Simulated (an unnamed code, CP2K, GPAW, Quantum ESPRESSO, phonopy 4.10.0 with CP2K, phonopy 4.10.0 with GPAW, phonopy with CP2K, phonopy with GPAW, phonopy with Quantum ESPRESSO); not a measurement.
# RbHPbCl2 (P4/mmm): modes at Γ in several programs, part 2 of 2

Aim: the zone-centre modes of RbHPbCl2 (P4/mmm) from the forces on displaced atoms, in more than one program.

Quantum ESPRESSO 7.5; DFT PBE, plane waves, GBRV ultrasoft pseudopotentials (first level; the others are named where they enter).

So far, highest optical zone-centre mode (no LO-TO term) (cm⁻¹): step 5 (from forces to phonons, Quantum ESPRESSO PBE (own cell)) 127.

The structure was built from a prototype and need not be the compound's stable phase.

### 7. Displaced cells, GPAW PBE (own cell)

Level of this step: DFT PBE, scalar-relativistic, plane waves, GPAW PAW setups (GPAW).

forces.py reads:

```python
import os
import numpy as np
from ase.io import read, write
from gpaw import GPAW, PW, FermiDirac
from glob import glob
from ase.parallel import parprint, world

def calculator(label):
    return GPAW(mode=PW(650), xc='PBE', kpts={'size': (4, 4, 6), 'gamma': True}, occupations=FermiDirac(0.01),
                convergence={'forces': 1e-4, 'density': 1e-7}, maxiter=200, txt=label + '.txt')

forces = []
for name in sorted(glob('POSCAR-*')):
    atoms = read(name, format='vasp')
    atoms.calc = calculator(name.replace('POSCAR', 'disp'))
    forces.append(atoms.get_forces())
    parprint(name, 'energy', round(atoms.get_potential_energy(), 6), 'eV  largest force', round(float(abs(forces[-1]).max()), 5), 'eV/A', flush=True)
if world.rank == 0:
    np.save('forces.npy', np.array(forces))
```

POSCAR reads:

```
Rb Pb Cl H 
 1.0000000000000000
     5.7886680999999998    0.0000000000000000    0.0000000000000000
     0.0000000000000000    5.7886680999999998    0.0000000000000000
     0.0000000000000000    0.0000000000000000    4.5474270999999993
 Rb  Pb  Cl  H  
   1   1   2   1
Direct
  0.0000000000000000  0.0000000000000000  0.0000000000000000
  0.5000000000000000  0.5000000000000000  0.5000000000000000
  0.5000000000000000  0.0000000000000000  0.5000000000000000
  0.0000000000000000  0.5000000000000000  0.5000000000000000
  0.5000000000000000  0.5000000000000000  0.0000000000000000
```

displace.py reads:

```python
import phonopy
from phonopy.interface.calculator import read_crystal_structure, write_supercells_with_displacements

cell, info = read_crystal_structure('POSCAR', interface_mode='vasp')
ph = phonopy.Phonopy(cell, supercell_matrix=[1, 1, 1], primitive_matrix='P')
ph.generate_displacements(distance=0.02)
write_supercells_with_displacements('vasp', ph.supercell, ph.supercells_with_displacements)
ph.save('phonopy_disp.yaml')
print(len(ph.supercells_with_displacements), 'displaced supercells of', len(ph.supercell), 'atoms')
```

On the command line:

```
python displace.py
mpirun -n 4 gpaw python forces.py
```

Output:

```text
POSCAR-001 energy -16.457374 eV  largest force 0.00564 eV/A
POSCAR-002 energy -16.457361 eV  largest force 0.04211 eV/A
POSCAR-003 energy -16.457287 eV  largest force 0.02182 eV/A
POSCAR-004 energy -16.457815 eV  largest force 0.04318 eV/A
```

Numbers from this step:

```yaml
net_force_left_over_by_displaced_cell: 0, 0, 1.00e-5, 0 eV/Å
```

The largest force components lie between 0.0056 and 0.043 eV/Å. The forces are taken at 650 eV, well under the cutoff of the relaxation, so they carry a larger basis error.

### 8. From forces to phonons, GPAW PBE (own cell)

phonons.py reads:

```python
import numpy as np
import phonopy

ph = phonopy.load('phonopy_disp.yaml', produce_fc=False, is_nac=False)
f = np.load('forces.npy')
ph.forces = f - f.mean(axis=1, keepdims=True)
ph.produce_force_constants()
ph.symmetrize_force_constants()
ph.run_qpoints([[0, 0, 0]])
print('THz', np.round(ph.qpoints.frequencies[0], 3))
ph.set_irreps([0, 0, 0], degeneracy_tolerance=0.05)
ph.show_irreps()
```

On the command line:

```
python phonons.py
```

Output:

```text
THz [-29.183 -15.622 -15.622  -0.     -0.     -0.      0.842   0.842   1.123
   1.271   1.42    1.42    1.731   3.753   3.753]

-------------------------------
  Irreducible representations
-------------------------------
q-point: [0. 0. 0.]
Point group: 4/mmm
Point group at q-point: 4/mmm

Original rotation matrices:

     1         2         3         4         5         6
 --------  --------  --------  --------  --------  --------
  1  0  0  -1  0  0   0 -1  0   0  1  0  -1  0  0   1  0  0
  0  1  0   0 -1  0   1  0  0  -1  0  0   0 -1  0   0  1  0
  0  0  1   0  0 -1   0  0  1   0  0 -1   0  0  1   0  0 -1

     7         8         9        10        11        12
 --------  --------  --------  --------  --------  --------
  0  1  0   0 -1  0   1  0  0  -1  0  0   0 -1  0   0  1  0
 -1  0  0   1  0  0   0 -1  0   0  1  0  -1  0  0   1  0  0
  0  0  1   0  0 -1   0  0 -1   0  0  1   0  0 -1   0  0  1

    13        14        15        16
 --------  --------  --------  --------
 -1  0  0   1  0  0   0  1  0   0 -1  0
  0  1  0   0 -1  0   1  0  0  -1  0  0
  0  0 -1   0  0  1   0  0 -1   0  0  1

Transformation matrix:

 1.000  0.000  0.000
 0.000  1.000  0.000
 0.000  0.000  1.000

Rotation matrices after transformation matrix:

     E         i        C4        S4        C2        sgh
 --------  --------  --------  --------  --------  --------
  1  0  0  -1  0  0   0 -1  0   0  1  0  -1  0  0   1  0  0
  0  1  0   0 -1  0   1  0  0  -1  0  0   0 -1  0   0  1  0
  0  0  1   0  0 -1   0  0  1   0  0 -1   0  0  1   0  0 -1

    C4        S4        C2'       sgv      C2''       sgd
 --------  --------  --------  --------  --------  --------
  0  1  0   0 -1  0   1  0  0  -1  0  0   0 -1  0   0  1  0
 -1  0  0   1  0  0   0 -1  0   0  1  0  -1  0  0   1  0  0
  0  0  1   0  0 -1   0  0 -1   0  0  1   0  0 -1   0  0  1

    C2'       sgv      C2''       sgd
 --------  --------  --------  --------
 -1  0  0   1  0  0   0  1  0   0 -1  0
  0  1  0   0 -1  0   1  0  0  -1  0  0
  0  0 -1   0  0  1   0  0 -1   0  0  1

Character table:

  1 ( -29.183): A2u
    ( 1,   0.0) ( 1, 180.0) ( 1,   0.0) ( 1, 180.0) ( 1,   0.0) ( 1, 180.0)
    ( 1,   0.0) ( 1, 180.0) ( 1, 180.0) ( 1,   0.0) ( 1, 180.0) ( 1,   0.0)
    ( 1, 180.0) ( 1,   0.0) ( 1, 180.0) ( 1,   0.0)

  2 ( -15.622): Eu
    ( 2,   0.0) ( 2, 180.0) ( 0,   0.0) ( 0,   0.0) ( 2, 180.0) ( 2,   0.0)
    ( 0,   0.0) ( 0,   0.0) ( 0,   0.0) ( 0,   0.0) ( 0,   0.0) ( 0,   0.0)
    ( 0,   0.0) ( 0,   0.0) ( 0,   0.0) ( 0,   0.0)

  4 (  -0.000): Not found. Try adjusting tolerance value in IRREPS.
    ( 3,   0.0) ( 3, 180.0) ( 1,   0.0) ( 1, 180.0) ( 1, 180.0) ( 1,   0.0)
    ( 1,   0.0) ( 1, 180.0) ( 1, 180.0) ( 1,   0.0) ( 1, 180.0) ( 1,   0.0)
    ( 1, 180.0) ( 1,   0.0) ( 1, 180.0) ( 1,   0.0)

  7 (   0.842): Eu
    ( 2,   0.0) ( 2, 180.0) ( 0,   0.0) ( 0,   0.0) ( 2, 180.0) ( 2,   0.0)
    ( 0,   0.0) ( 0,   0.0) ( 0,   0.0) ( 0,   0.0) ( 0,   0.0) ( 0,   0.0)
    ( 0,   0.0) ( 0,   0.0) ( 0,   0.0) ( 0,   0.0)

  9 (   1.123): A2u
    ( 1,   0.0) ( 1, 180.0) ( 1,   0.0) ( 1, 180.0) ( 1,   0.0) ( 1, 180.0)
    ( 1,   0.0) ( 1, 180.0) ( 1, 180.0) ( 1,   0.0) ( 1, 180.0) ( 1,   0.0)
    ( 1, 180.0) ( 1,   0.0) ( 1, 180.0) ( 1,   0.0)

 10 (   1.271): B2u
    ( 1,   0.0) ( 1, 180.0) ( 1, 180.0) ( 1,   0.0) ( 1,   0.0) ( 1, 180.0)
    ( 1, 180.0) ( 1,   0.0) ( 1, 180.0) ( 1,   0.0) ( 1,   0.0) ( 1, 180.0)
    ( 1, 180.0) ( 1,   0.0) ( 1,   0.0) ( 1, 180.0)

 11 (   1.420): Eu
    ( 2,   0.0) ( 2, 180.0) ( 0,   0.0) ( 0,   0.0) ( 2, 180.0) ( 2,   0.0)
    ( 0,   0.0) ( 0,   0.0) ( 0,   0.0) ( 0,   0.0) ( 0,   0.0) ( 0,   0.0)
    ( 0,   0.0) ( 0,   0.0) ( 0,   0.0) ( 0,   0.0)

 13 (   1.731): A2u
    ( 1,   0.0) ( 1, 180.0) ( 1,   0.0) ( 1, 180.0) ( 1,   0.0) ( 1, 180.0)
    ( 1,   0.0) ( 1, 180.0) ( 1, 180.0) ( 1,   0.0) ( 1, 180.0) ( 1,   0.0)
    ( 1, 180.0) ( 1,   0.0) ( 1, 180.0) ( 1,   0.0)

 14 (   3.753): Eu
    ( 2,   0.0) ( 2, 180.0) ( 0,   0.0) ( 0,   0.0) ( 2, 180.0) ( 2,   0.0)
    ( 0,   0.0) ( 0,   0.0) ( 0,   0.0) ( 0,   0.0) ( 0,   0.0) ( 0,   0.0)
    ( 0,   0.0) ( 0,   0.0) ( 0,   0.0) ( 0,   0.0)
```

Numbers from this step:

```yaml
highest_optical_zone_centre_mode_no_lo_to_term: 125.2 cm⁻¹
lowest_optical_zone_centre_mode: -973.4 cm⁻¹
```

No LO-TO term; unit eigenvectors of the mass-weighted matrix. Modes at Γ, with each element's share of the kinetic energy (negative means imaginary):

| mode | frequency (cm⁻¹) | Rb % | Pb % | Cl % | H % |
| --- | --- | --- | --- | --- | --- |
| 1 | -973.4 | 0 | 0 | 0 | 100 |
| 2 | -521.1 | 0 | 0 | 1 | 99 |
| 3 | -521.1 | 0 | 0 | 1 | 99 |
| 4 | 0.0 | 23 | 57 | 19 | 0 |
| 5 | 0.0 | 23 | 57 | 19 | 0 |
| 6 | 0.0 | 23 | 57 | 19 | 0 |
| 7 | 28.1 | 63 | 5 | 31 | 0 |
| 8 | 28.1 | 63 | 5 | 31 | 0 |
| 9 | 37.5 | 76 | 22 | 2 | 0 |
| 10 | 42.4 | 0 | 0 | 100 | 0 |
| 11 | 47.4 | 13 | 24 | 63 | 0 |
| 12 | 47.4 | 13 | 24 | 63 | 0 |
| 13 | 57.7 | 1 | 21 | 78 | 0 |
| 14 | 125.2 | 0 | 14 | 85 | 1 |
| 15 | 125.2 | 0 | 14 | 85 | 1 |

The highest optical mode goes from 126.7 cm⁻¹ in the first level to 125.2 cm⁻¹, in a cell 0.8 % smaller.

### 9. Side by side: Quantum ESPRESSO PBE GBRV ultrasoft 40 (own cell) and GPAW PBE 650 (own cell)

Modes are matched by rank at each shared wavevector, so modes of unlike symmetry can be paired where their order differs.

Worked out from the results:

* root-mean-square difference: 38.28 cm⁻¹
* largest difference: 125.6 cm⁻¹

Mode numbers are those of the first run; the acoustic modes at Γ are left out. Frequencies side by side, by row:

| q (reciprocal lattice) | mode | Quantum ESPRESSO PBE GBRV ultrasoft 40 (own cell) (cm⁻¹) | GPAW PBE 650 (own cell) (cm⁻¹) |
| --- | --- | --- | --- |
| 0 0 0 | 1 | -1099 | -973.4 |
| 0 0 0 | 2 | -550.5 | -521.1 |
| 0 0 0 | 3 | -550.5 | -521.1 |
| 0 0 0 | 7 | 22.29 | 28.07 |
| 0 0 0 | 8 | 22.29 | 28.07 |
| 0 0 0 | 9 | 36.33 | 37.45 |
| 0 0 0 | 10 | 40.4 | 42.38 |
| 0 0 0 | 11 | 46.59 | 47.36 |
| 0 0 0 | 12 | 46.59 | 47.36 |
| 0 0 0 | 13 | 56.08 | 57.74 |
| 0 0 0 | 14 | 126.7 | 125.2 |
| 0 0 0 | 15 | 126.7 | 125.2 |

The largest difference on the solved modes is 125.6 cm⁻¹, 11 % of the first level's largest frequency in size, between 1099i and 973i cm⁻¹ as paired by rank.

### 10. Forces on displaced atoms, CP2K GFN1-xTB

Extended tight binding keeps a minimal basis and fitted matrix elements, to save cost against DFT; its parameters were fitted to molecules.

This step: GFN1-xTB tight binding, periodic (CP2K 2026.2).

forces.py reads:

```python
import os
import numpy as np
from ase.io import read, write
from ase.calculators.cp2k import CP2K
from glob import glob

INP = '''&FORCE_EVAL
 &DFT
  &QS
   METHOD xTB
   EPS_DEFAULT 1E-12
   &XTB
    GFN_TYPE 1
    DO_EWALD T
    CHECK_ATOMIC_CHARGES F
   &END
  &END
  &POISSON
   &EWALD
    EWALD_TYPE SPME
    ALPHA 1.0
    GMAX 75
   &END
  &END
  &KPOINTS
   SCHEME MONKHORST-PACK 4 4 6
   GAMMA_CENTERED T
  &END
  &SCF
   EPS_SCF 1E-6
   SCF_GUESS ATOMIC
   ADDED_MOS 10
   &DIAGONALIZATION
   &END
   &MIXING
    METHOD BROYDEN_MIXING
    ALPHA 0.2
    NBUFFER 10
   &END
   &SMEAR
    METHOD FERMI_DIRAC
    ELECTRONIC_TEMPERATURE 300
   &END
  &END
 &END
&END'''

def calculator(label):
    return CP2K(command='mpirun -n 4 cp2k.psmp -s', label=label, xc=None, basis_set=None, basis_set_file=None, potential_file=None,
                pseudo_potential=None, cutoff=None, max_scf=200, poisson_solver=None, stress_tensor=False, print_level='MEDIUM', inp=INP)

forces = []
for name in sorted(glob('POSCAR-*')):
    atoms = read(name, format='vasp')
    atoms.calc = calculator(name.replace('POSCAR', 'disp'))
    forces.append(atoms.get_forces())
    print(name, 'energy', round(atoms.get_potential_energy(), 6), 'eV  largest force', round(float(abs(forces[-1]).max()), 5), 'eV/A', flush=True)
    atoms.calc.close()
np.save('forces.npy', np.array(forces))
```

POSCAR reads:

```
Rb Pb Cl H 
 1.0000000000000000
     5.7815001999999991    0.0000000000000000    0.0000000000000000
     0.0000000000000000    5.7815001999999991    0.0000000000000000
     0.0000000000000000    0.0000000000000000    4.5956953999999994
 Rb  Pb  Cl  H  
   1   1   2   1
Direct
  0.0000000000000000  0.0000000000000000  0.0000000000000000
  0.5000000000000000  0.5000000000000000  0.5000000000000000
  0.5000000000000000  0.0000000000000000  0.5000000000000000
  0.0000000000000000  0.5000000000000000  0.5000000000000000
  0.5000000000000000  0.5000000000000000  0.0000000000000000
```

displace.py, as its differences from that of step 7:

```diff
@@ -5,3 +5,3 @@
 ph = phonopy.Phonopy(cell, supercell_matrix=[1, 1, 1], primitive_matrix='P')
-ph.generate_displacements(distance=0.02)
+ph.generate_displacements(distance=0.03)
 write_supercells_with_displacements('vasp', ph.supercell, ph.supercells_with_displacements)
```

On the command line:

```
python displace.py
python forces.py
```

Output:

```text
POSCAR-001 energy -306.234573 eV  largest force 0.03383 eV/A
POSCAR-002 energy -306.234827 eV  largest force 0.10085 eV/A
POSCAR-003 energy -306.234406 eV  largest force 0.02671 eV/A
POSCAR-004 energy -306.235734 eV  largest force 0.10475 eV/A
```

Worked out from the results:

```
net force left over, by displaced cell : 0, 0, 0, 0 eV/Å
```

The largest force components lie between 0.027 and 0.10 eV/Å.

### 11. Force constants by phonopy, CP2K GFN1-xTB

phonons.py is that of step 8.

On the command line:

```
python phonons.py
```

Output:

```text
THz [-36.969 -20.68  -20.68   -3.645  -3.645  -1.858  -1.858  -0.     -0.
   0.      0.905   2.41    2.421   2.59    2.59 ]

-------------------------------
  Irreducible representations
-------------------------------
q-point: [0. 0. 0.]
Point group: 4/mmm
Point group at q-point: 4/mmm

Original rotation matrices:

     1         2         3         4         5         6
 --------  --------  --------  --------  --------  --------
  1  0  0  -1  0  0   0 -1  0   0  1  0  -1  0  0   1  0  0
  0  1  0   0 -1  0   1  0  0  -1  0  0   0 -1  0   0  1  0
  0  0  1   0  0 -1   0  0  1   0  0 -1   0  0  1   0  0 -1

     7         8         9        10        11        12
 --------  --------  --------  --------  --------  --------
[...]
13        14        15        16
 --------  --------  --------  --------
 -1  0  0   1  0  0   0  1  0   0 -1  0
  0  1  0   0 -1  0   1  0  0  -1  0  0
  0  0 -1   0  0  1   0  0 -1   0  0  1

Transformation matrix:

 1.000  0.000  0.000
 0.000  1.000  0.000
 0.000  0.000  1.000

Rotation matrices after transformation matrix:

[...]
0  0  1   0  0 -1   0  0 -1   0  0  1   0  0 -1   0  0  1

    C2'       sgv      C2''       sgd
 --------  --------  --------  --------
 -1  0  0   1  0  0   0  1  0   0 -1  0
  0  1  0   0 -1  0   1  0  0  -1  0  0
  0  0 -1   0  0  1   0  0 -1   0  0  1

Character table:

  1 ( -36.969): A2u
    ( 1,   0.0) ( 1, 180.0) ( 1,   0.0) ( 1, 180.0) ( 1,   0.0) ( 1, 180.0)
    ( 1,   0.0) ( 1, 180.0) ( 1, 180.0) ( 1,   0.0) ( 1, 180.0) ( 1,   0.0)
    ( 1, 180.0) ( 1,   0.0) ( 1, 180.0) ( 1,   0.0)

  2 ( -20.680): Eu
    ( 2,   0.0) ( 2, 180.0) ( 0,   0.0) ( 0,   0.0) ( 2, 180.0) ( 2,   0.0)
[...]
( 0,   0.0) ( 0,   0.0) ( 0,   0.0) ( 0,   0.0)

  4 (  -3.645): Eu
[...]
( 0,   0.0) ( 0,   0.0) ( 0,   0.0) ( 0,   0.0)

  6 (  -1.858): Eu
[...]
8 (  -0.000): Not found. Try adjusting tolerance value in IRREPS.
[...]
11 (   0.905): A2u
[...]
12 (   2.410): Not found. Try adjusting tolerance value in IRREPS.
[...]
( 2, 180.0) ( 2,   0.0) ( 0,   0.0) ( 0,   0.0)

 14 (   2.590): Eu
    ( 2,   0.0) ( 2, 180.0) ( 0,   0.0) ( 0,   0.0) ( 2, 180.0) ( 2,   0.0)
    ( 0,   0.0) ( 0,   0.0) ( 0,   0.0) ( 0,   0.0) ( 0,   0.0) ( 0,   0.0)
    ( 0,   0.0) ( 0,   0.0) ( 0,   0.0) ( 0,   0.0)
```

Numbers from this step:

| Quantity | Value |
| --- | --- |
| highest optical zone-centre mode (no LO-TO term) | 86.4 cm⁻¹ |
| lowest optical zone-centre mode | -1233 cm⁻¹ |

No LO-TO term; unit eigenvectors of the mass-weighted matrix. The modes at Γ (shares of kinetic energy by element, %) (negative means imaginary):

| mode | frequency (cm⁻¹) | Rb % | Pb % | Cl % | H % |
| --- | --- | --- | --- | --- | --- |
| 1 | -1233.2 | 0 | 0 | 0 | 100 |
| 2 | -689.8 | 0 | 0 | 0 | 100 |
| 3 | -689.8 | 0 | 0 | 0 | 100 |
| 4 | -121.6 | 17 | 0 | 83 | 0 |
| 5 | -121.6 | 17 | 0 | 83 | 0 |
| 6 | -62.0 | 57 | 13 | 30 | 0 |
| 7 | -62.0 | 57 | 13 | 30 | 0 |
| 8 | 0.0 | 23 | 57 | 19 | 0 |
| 9 | 0.0 | 23 | 57 | 19 | 0 |
| 10 | 0.0 | 23 | 57 | 19 | 0 |
| 11 | 30.2 | 60 | 36 | 3 | 0 |
| 12 | 80.4 | 16 | 6 | 77 | 0 |
| 13 | 80.8 | 0 | 0 | 100 | 0 |
| 14 | 86.4 | 2 | 30 | 68 | 0 |
| 15 | 86.4 | 2 | 30 | 68 | 0 |

The highest optical mode goes from 127 cm⁻¹ in the first level to 86 cm⁻¹ in the same cell, which was relaxed with PBE and not with GFN1-xTB.

### 12. Side by side: Quantum ESPRESSO PBE GBRV ultrasoft 40 (own cell) and CP2K GFN1-xTB

Modes are paired by rank here, not by symmetry.

Worked out from the results:

- root-mean-square difference: 101.5 cm⁻¹
- largest difference: 143.9 cm⁻¹

Mode numbers are those of the first run; the acoustic modes at Γ are left out. Frequencies side by side, by row:

| q (reciprocal lattice) | mode | Quantum ESPRESSO PBE GBRV ultrasoft 40 (own cell) (cm⁻¹) | CP2K GFN1-xTB (cm⁻¹) |
| --- | --- | --- | --- |
| 0 0 0 | 1 | -1099 | -1233 |
| 0 0 0 | 2 | -550.5 | -689.8 |
| 0 0 0 | 3 | -550.5 | -689.8 |
| 0 0 0 | 7 | 22.29 | -121.6 |
| 0 0 0 | 8 | 22.29 | -121.6 |
| 0 0 0 | 9 | 36.33 | -61.99 |
| 0 0 0 | 10 | 40.4 | -61.99 |
| 0 0 0 | 11 | 46.59 | 30.2 |
| 0 0 0 | 12 | 46.59 | 80.4 |
| 0 0 0 | 13 | 56.08 | 80.76 |
| 0 0 0 | 14 | 126.7 | 86.4 |
| 0 0 0 | 15 | 126.7 | 86.4 |

The largest difference on the solved modes is 143.9 cm⁻¹, 13 % of the first level's largest frequency in size, between 22 and 122i cm⁻¹ as paired by rank.

### 13. The ladder

Results are set side by side.

Optical modes at the zone centre, no LO-TO term. Levels:

| level | volume (Å³/atom) | highest (cm⁻¹) | median (cm⁻¹) | lowest optical (cm⁻¹) | imaginary modes |
| --- | --- | --- | --- | --- | --- |
| Quantum ESPRESSO PBE GBRV ultrasoft 40 (own cell) | 30.72 | 126.7 | 38.4 | -1099 | 3 |
| GPAW PBE 650 (own cell) | 30.48 | 125.2 | 39.9 | -973.4 | 3 |
| CP2K GFN1-xTB | 30.72 | 86.4 | -62 | -1233 | 7 |

The highest mode spans 86.4 to 126.7 cm⁻¹ over the rows.

### 14. What came out

* space group after relaxation: P4/mmm
* highest and lowest optical mode, Quantum ESPRESSO PBE GBRV ultrasoft 40 (own cell): 127 and -1099 cm⁻¹
* highest and lowest optical mode, GPAW PBE 650 (own cell): 125 and -973 cm⁻¹
* highest and lowest optical mode, CP2K GFN1-xTB: 86 and -1233 cm⁻¹
* highest optical zone-centre mode (no LO-TO term) (first level): 126.7 cm⁻¹

What this shows: With Quantum ESPRESSO PBE the optical modes of RbHPbCl2 at the zone centre run from 1099i to 127 cm⁻¹, so the structure is a saddle point at this level. Without the LO-TO term the highest polar mode is the transverse one. In the first level's cell, CP2K GFN1-xTB misses Quantum ESPRESSO PBE GBRV ultrasoft 40 by 9.2 % of its largest frequency in size (root mean square). Each in its own relaxed cell, GPAW PBE 650 misses Quantum ESPRESSO PBE GBRV ultrasoft 40 by 3.5 % of its largest frequency in size (root mean square). GPAW PBE 650 (own cell) and CP2K GFN1-xTB stand 12 % apart by the same measure. Imaginary modes count as negative numbers here; near zero a small change of the force constants moves a frequency far, so these shares overstate differences in soft modes and another measure could rank the levels otherwise. Where modes are paired by rank, a crossing of modes can hide larger changes than these shares show. Every level has imaginary modes at the zone centre, so this structure is a saddle point. No LO-TO term was added to the displaced-cell results, so polar modes near Γ lack their splitting. Fitted and semiempirical models are trusted only near the systems that they were fitted to. These are harmonic frequencies at zero temperature: anharmonic shifts and linewidths and thermal expansion are left out. Spin-orbit coupling is left out, which can matter for the heavy elements here. The structure is a hypothetical one, built on a prototype.

[Host names and launcher messages were left out of these logs when they were recorded.]

[Logs are printed without paths, hosts, clocks, repeated set-up lines and the standing remarks that a program may print on its own settings, such as how far it seeks lower states.]

[Hosts, paths, dates, database ids (printed as entryN), source tags and the programs' standing remarks are cut or masked in the printed files.]
